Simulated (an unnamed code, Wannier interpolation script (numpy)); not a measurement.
# 1T ReFCl monolayer: anomalous Hall and Nernst conductivities from Wannier functions, part 2 of 2

How large a transverse current does the Berry curvature of 1T ReFCl monolayer drive, and how does it follow the filling?

unnamed code; PBE, plane waves, spinors with spin–orbit coupling; Wannier interpolation.

So far. Step 4 (SCF on spinors): The largest moment ends at 0.21 μB, far under the largest typed one. Step 5 (Topological invariants): The lowest 29 bands and the next ones touch, or come too close for this mesh to tell, so no index of the whole zone is read.

### Step 7. Berry-phase sums

Level of this step: Wannier interpolation of PBE plane-wave DFT on spinors with spin-orbit coupling, norm-conserving fully relativistic potentials; rigid bands, intrinsic parts; majority spin along the axis (Wannier interpolation script (numpy)).

Now the model is summed over the zone. Several meshes show the convergence; the finer ones use the symmetry of the state to skip equivalent points.

A script picks the subspace from the projections, lowers the spread by a short descent, and takes spin and orbital operators from the orthonormalised projections. Pairs of states closer than 0.02 eV are damped in the spin and orbital sums (the key broadening serves the optics alone). Meshes are rounded to multiples of the Wannier mesh, and the results are averaged over the point group, which imposes its zeros and equalities. The tops of the windows are set anew from the energies on the Wannier mesh. The cell holds 15.6 Å along the normal, vacuum included. Logs give S/cm of that cell; tables and results give the sheet's conductance, and components with a current or field along the normal have no meaning. The axis is that of the majority spin, which the programs print as a positive magnetization.

Input file berry.in:

```
seed = w
model = projections
fermi_energy = 2.35715
temperature = 100
threads = 4
electrons = 21
moments = 0.000 -0.000 0.212  0.000 0.000 0.045  0.000 -0.000 0.031
meshes = 65 65 1  135 135 1  205 205 1
reduce_mesh = true
outer_window = -23.26 12.27
frozen_window = -23.26 3.25
subspace_iterations = 15
spread_steps = 150
start = atomic
broadening = 0.2
plane = -0.5 -0.5 -0.0  1 0 0  0 1 0
plane_points = 61
node_window = 0.2
node_mesh = 14
tight_binding_limit = true
bands_file = bands.tsv
path = 0 0 0  0.5 -0 -0  0.33333333 0.33333333 -0  0 0 0
check_window = 0.89
```

The run is started by

```bash
$ python berry.py berry.in
```

Output:

```text
Wannier interpolation of Berry-phase quantities

 bands 50, functions 28, k-points 25 (5 5 1), neighbours 8
 states in the outer window: 36 to 41; frozen: 23 to 27
 subspace: Omega_I = 25.0898 A^2 after 15 iterations; least singular value of the projections 3.64e-01; spread descent 134 steps; share on the trial orbitals 0.9883
 total spread 32.6955 A^2
   n      centre (A)                     spread (A^2)
   1    0.0000   -0.0013    7.8530     3.1731
   2    0.0000    0.0001    7.8063     3.2022
   3    0.0000    0.0004    7.8350     1.4212
   4    0.0000    0.0005    7.8267     1.4612
   5    0.0000    0.0119    7.8109     1.2006
   6    0.0000    0.0118    7.8107     1.2117
[...]
sums are averaged over 6 operations of the point group (3 with time reversal)
 Fermi level of the model for 21 electrons at 100 K: 2.3632 eV (+6 meV from the typed one)

 bands on the path within 0.89 eV of the Fermi level: miss against the run's own, r.m.s. 48.4 meV, largest 149 meV (417 levels)
 model ready after 3 s

 anomalous Hall conductivity at the Fermi level (S/cm)
   mesh            T = 0: yz          zx          xy    |  T: yz          zx          xy       seconds   points summed
   65   65    1          0.0         0.0      -120.8  |         0.0         0.0      -116.4       1.4      4225
  135  135    1          0.0         0.0      -120.7  |         0.0         0.0      -113.9       1.2      3400
  205  205    1          0.0         0.0      -125.6  |         0.0         0.0      -113.1       2.5      7525
 mesh 65 65 1: spin Hall z:xy x:yz y:zx     250.0      -8.7     -18.9; orbital     836.1    -343.2    -227.7; Nernst   0.000   0.000  -0.247
 mesh 135 135 1: spin Hall z:xy x:yz y:zx     247.0      -8.7     -18.9; orbital     835.0    -343.0    -227.0; Nernst   0.000   0.000  -0.226
 mesh 205 205 1: spin Hall z:xy x:yz y:zx     246.5      -8.7     -18.9; orbital     834.7    -343.0    -226.8; Nernst   0.000   0.000  -0.237
 without the off-diagonal position elements, mesh 135 135 1, at T:         0.0         0.0      -116.9
 largest part removed by the averaging on the shifted mesh 65 65 1 (noise of model and mesh): ahc 0, shc 2, ohc 4

 at the Fermi level, T = 100 K: states below 21.000, density of states 3.402 /eV a cell
 anomalous Nernst conductivity yz zx xy (A/(m K)):     0.000     0.000    -0.237
 plasma energies xx yy zz (eV):    2.166    2.166    0.000
 spin moment of the model (muB):    0.000    0.000    0.361
 orbital moment about the atoms (muB):   0.0000   0.0000  -0.1003
 spin Hall conductivity ((hbar/e) S/cm); rows current, columns field
   x         0.4        0.0        0.0
             0.0       -0.4       -8.7
             0.0       18.9        0.0
   y         0.0       -0.4        8.7
            -0.4        0.0        0.0
           -18.9        0.0        0.0
   z         0.0      246.5        0.0
          -246.5        0.0        0.0
             0.0        0.0        0.0
 orbital (atom-centred) Hall conductivity ((hbar/e) S/cm); rows current, columns field
   x       307.0        0.0        0.0
             0.0     -307.0     -343.0
             0.0      226.8        0.0
   y         0.0     -307.0      343.0
          -307.0        0.0        0.0
          -226.8        0.0        0.0
   z         0.0      834.7        0.0
          -834.7        0.0        0.0
             0.0        0.0        0.0
 Berry curvature dipole D_ab:   0.0000   0.0037   0.0000  -0.0037   0.0000   0.0000   0.0000   0.0000   0.0000

[...]
curvature map on 61 x 61 points: largest |Omega| x y z (A^2)        3.3        3.1       89.8

 touching points of neighbouring bands within 0.2 eV: 0 found (0 s; the search isn't exhaustive)
    k (fractional)              lower band  E-EF (eV)  Chern number

 done after 11 s
```

Wall time 11 s (4 threads of Arm Neoverse V2, shared host); peak memory 0.14 GiB; 30 s of CPU time.

The model follows the run's bands within 0.89 eV of the Fermi energy to 48 meV r.m.s. and 149 meV at worst, inside the 50 and 400 meV that were set as limits.

Wannier model against the run's bands. The electronic bands at the labelled points (eV, zero at the Fermi level of the self-consistent run; # counts the bands kept):

```csv
point,#6,#7,#8,#9,#10,#11,#12,#13
Γ,-3.83,-1.96,-1.84,-1.58,-1.44,0.15,0.32,0.47
0.47 of the way,-3.54,-2.01,-1.89,-0.65,-0.49,-0.04,0.18,0.62
M,-4.34,-0.17,-0.06,0.57,0.68,0.95,1.04,1.50
0.47 of the way,-3.43,-0.48,-0.27,0.09,0.21,0.56,0.95,1.32
K,-1.83,-1.72,-1.59,-0.12,0.23,0.25,0.63,1.52
0.47 of the way,-2.84,-2.73,-2.44,-0.11,0.24,0.37,0.55,0.92
Γ,-3.83,-1.96,-1.84,-1.58,-1.44,0.15,0.32,0.47
```

The same for DFT:

```csv
point,#6,#7,#8,#9,#10,#11,#12,#13
Γ,-3.83,-1.96,-1.84,-1.58,-1.44,0.15,0.32,0.47
M,-4.35,-0.07,0.04,0.66,0.78,0.97,1.09,1.77
K,-1.88,-1.74,-1.62,-0.23,0.09,0.20,0.55,1.46
Γ,-3.83,-1.96,-1.84,-1.58,-1.44,0.15,0.32,0.47
```

On the meshes from coarse to fine the Hall conductance at 100 K reads -0.468, -0.458 and -0.455 e²/h. The last step changes it by under 1 %, so at the Fermi energy the sum has settled for this model.

On the meshes from coarse to fine the spin Hall component z:xy at 100 K reads 1.005, 0.993 and 0.991 (hbar/e) e²/h. The last step changes it by under 1 %, so at the Fermi energy the sum has settled for this model.

T = 100 K, mesh [205, 205, 1]; the frozen window ends at +0.9 eV, and values beyond are untested. Anomalous Hall conductivity, xy against shift of the Fermi energy, zero at the neutral filling:

```csv
shift of the Fermi energy (eV),"anomalous Hall conductivity, xy (e²/h)"
-1.50,-0.23
-1.40,-0.16
-1.30,-0.101
-1.20,-0.078
-1.10,-0.068
-1.00,-0.065
-0.90,-0.064
-0.80,-0.054
-0.65,-0.006
-0.55,0.074
-0.45,0.216
-0.35,0.446
-0.25,0.746
-0.15,1.29
-0.05,-0.111
0.00,-0.455
0.05,-0.205
0.15,0.308
0.25,-0.162
0.35,0.504
0.45,-0.191
0.55,-0.902
0.65,-0.947
0.80,-0.478
0.90,0.195
1.00,1.05
1.10,-0.392
1.20,1.27
1.30,0.592
1.40,0.356
1.50,-0.203
```

Bands and moments of 0 K. Table of anomalous Nernst conductivity, xy by T:

```csv
T (K),"anomalous Nernst conductivity, xy (nA/K)"
50,-0.203
100,-0.369
150,-0.234
200,0.136
300,0.963
400,1.51
500,1.80
```

T = 100 K, mesh [205, 205, 1]; the frozen window ends at +0.9 eV, and values beyond are untested. Table of spin Hall conductivity, z:xy by shift of the Fermi energy, zero at the neutral filling:

shift of the Fermi energy (eV), spin Hall conductivity, z:xy ((hbar/e) e²/h) and a bar from the least value:
```
    -1.50      -0.41 
    -1.35      -0.29 ##
    -1.20      -0.17 #####
    -1.05      -0.04 #######
    -0.95       0.04 #########
    -0.80       0.15 ###########
    -0.65       0.23 #############
    -0.50       0.23 #############
    -0.35       0.12 ###########
    -0.20       0.04 #########
    -0.05       0.76 #######################
     0.00       0.99 ############################
     0.05       0.72 #######################
     0.20       0.65 #####################
     0.35       1.09 ##############################
     0.50       0.69 ######################
     0.65       0.79 ########################
     0.80       0.57 ####################
     0.95       0.36 ###############
     1.05       0.34 ###############
     1.20       0.42 #################
     1.35       0.24 #############
     1.50       0.03 #########
```

Sign(Ω) log10(1 + |Ω|/Å²), Ω along z of the filled states over k along [1.0, 0.0, 0.0] and k along [0.0, 1.0, 0.0].

Ten even steps from '0' (-1.62) to '9' (1.68), each cell a mean:
```
546753444336755563145454551255
555653344433555553016666674014
345543344443345553126767767522
555554452213544555557667776765
465554324333434455555566777664
344344425322344344334346666664
332234246544445543332234577764
654223346556556654333235663235
355434356666445666643335641001
445554336665444456654345554455
555554336665444445666534555555
445544425556544444565542544554
666653454335544444455333543466
899853333323466555665323434346
367633343222345666665422214433
458874444423445666666544324444
435885444443532344544422544444
445798644333344343333343533333
357899876534444554333345544444
777887778768765555432235555567
689675446779755555554245655555
457844334448754553365345643555
```
Columns: k along [1.0, 0.0, 0.0] from -0.5 to 0.5; rows upwards: k along [0.0, 1.0, 0.0] from -0.5 to 0.5.

### Step 8. A second gauge

The Hall conductivity doesn't hang on the choice of functions if both span the same states, so a second set is a check.

Input file berry.in:

```
seed = w
model = tb_file
fermi_energy = 2.35715
temperature = 100
threads = 4
electrons = 21
moments = 0.000 -0.000 0.212  0.000 0.000 0.045  0.000 -0.000 0.031
meshes = 65 65 1  135 135 1
all_quantities = false
reduce_mesh = true
bands_file = bands.tsv
path = 0 0 0  0.5 -0 -0  0.33333333 0.33333333 -0  0 0 0
check_window = 0.89
```

The run is started by

```bash
$ python berry.py berry.in
```

Output:

```text
Wannier interpolation of Berry-phase quantities

 model read from w_tb: 28 functions, 51 lattice vectors, mesh 5 5 1
 total spread 28.8975 A^2
   n      centre (A)                     spread (A^2)
   1    0.0007    1.7027    7.8078     2.4804
   2   -0.0012   -1.7017    7.9814     2.4648
   3    0.0000    0.0001    7.8804     1.2708
   4    0.0000    0.0001    7.8802     1.2824
   5    0.0002    0.0220    7.8020     1.2013
   6    0.0000    0.0206    7.7989     1.2037
[...]
sums are averaged over 6 operations of the point group (3 with time reversal)
 Fermi level of the model for 21 electrons at 100 K: 2.3591 eV (+2 meV from the typed one)

 bands on the path within 0.89 eV of the Fermi level: miss against the run's own, r.m.s. 23.7 meV, largest 95 meV (413 levels)
 model ready after 0 s

 anomalous Hall conductivity at the Fermi level (S/cm)
   mesh            T = 0: yz          zx          xy    |  T: yz          zx          xy       seconds   points summed
   65   65    1          0.0         0.0       248.2  |         0.0         0.0       261.5       0.6      4225
  135  135    1          0.0         0.0       250.9  |         0.0         0.0       244.4       0.5      3400
 largest part removed by the averaging on the shifted mesh 65 65 1 (noise of model and mesh): ahc 1

 at the Fermi level, T = 100 K: states below 20.999, density of states 3.972 /eV a cell
 anomalous Nernst conductivity yz zx xy (A/(m K)):     0.000     0.000    -0.284

[...]
done after 2 s
```

Wall time 1.9 s (4 threads); peak memory 0.1 GiB; 5.3 s of CPU time.

Numbers from this step:

| Item | Value |
| --- | --- |
| miss along the path near the Fermi energy, r.m.s. | 0.02371 eV |
| total spread | 28.90 Å² |

On the same mesh the Hall value goes from -0.458 to 0.983 e²/h, a change of 314 %, so this choice matters. The Nernst value goes from -0.35 to -0.44 nA/K.

### Step 9. Outcome

```
state                                                     : ferromagnetic
anomalous Hall conductivity at 100 K, σ_xy                : -0.455 e²/h
anomalous Nernst conductivity at 100 K, α_xy              : -0.37 nA/K
spin Hall conductivity z:xy (spin:current,field) at 100 K : 0.991 (hbar/e) e²/h
Wannier functions                                         : 28, miss along the path 48 meV r.m.s. near the Fermi energy
```

In words: At 100 K the intrinsic Hall conductivity of the sheet is -0.455 e²/h (in doubt, see below). The spin Hall conductivity z:xy is 0.991 (hbar/e) e²/h. Within ±0.7 eV this spin Hall component is largest in size, about 1.1, with the Fermi energy shifted by 0.35 eV; away from zero shift the mesh wasn't checked. Two sets of Wannier functions give Hall values 147 % apart on the same mesh, more than the last mesh step, so the model limits the accuracy; the Wannier mesh, the windows and the projections are the settings to tighten. In doubt: the Hall value (on a common mesh another Wannier model of this state gives 0.983 against -0.458 for one component). A shift of the Fermi energy by ±0.1 eV moves the largest component between -0.579 and 0.929 e²/h, so doping, disorder or another functional can change it much. The curvature on the map reaches about 90 Å². In the results only the spin Hall component with the spin along the moments is given; where spin–orbit splittings are small, it also hangs on the damping of close pairs (0.02 eV here). Only the intrinsic part is computed; wherever there are carriers, scattering adds side-jump and skew parts of either sign. The moments ended far under the typed ones, so the state and its Hall response may hang strongly on the settings. Without a Hubbard U, semilocal functionals describe the d shells of such compounds poorly.

[Logs and program files are shortened in this print: banners, set-up blocks, solver, clock and traceback lines can be left out without a mark of their own.]

[Logs are printed without paths, hosts, clocks, repeated set-up lines and the standing remarks that a program may print on its own settings, such as how far it seeks lower states.]

[Hosts, paths, dates, database ids (printed as entryN), source tags and the programs' standing remarks are cut or masked in the printed files.]

[Where a cell is said to come from a database of computed structures, the database is the Materials Project.]

[Lattice constants of own cells that a recipe calls measured were typed without a cited source.]
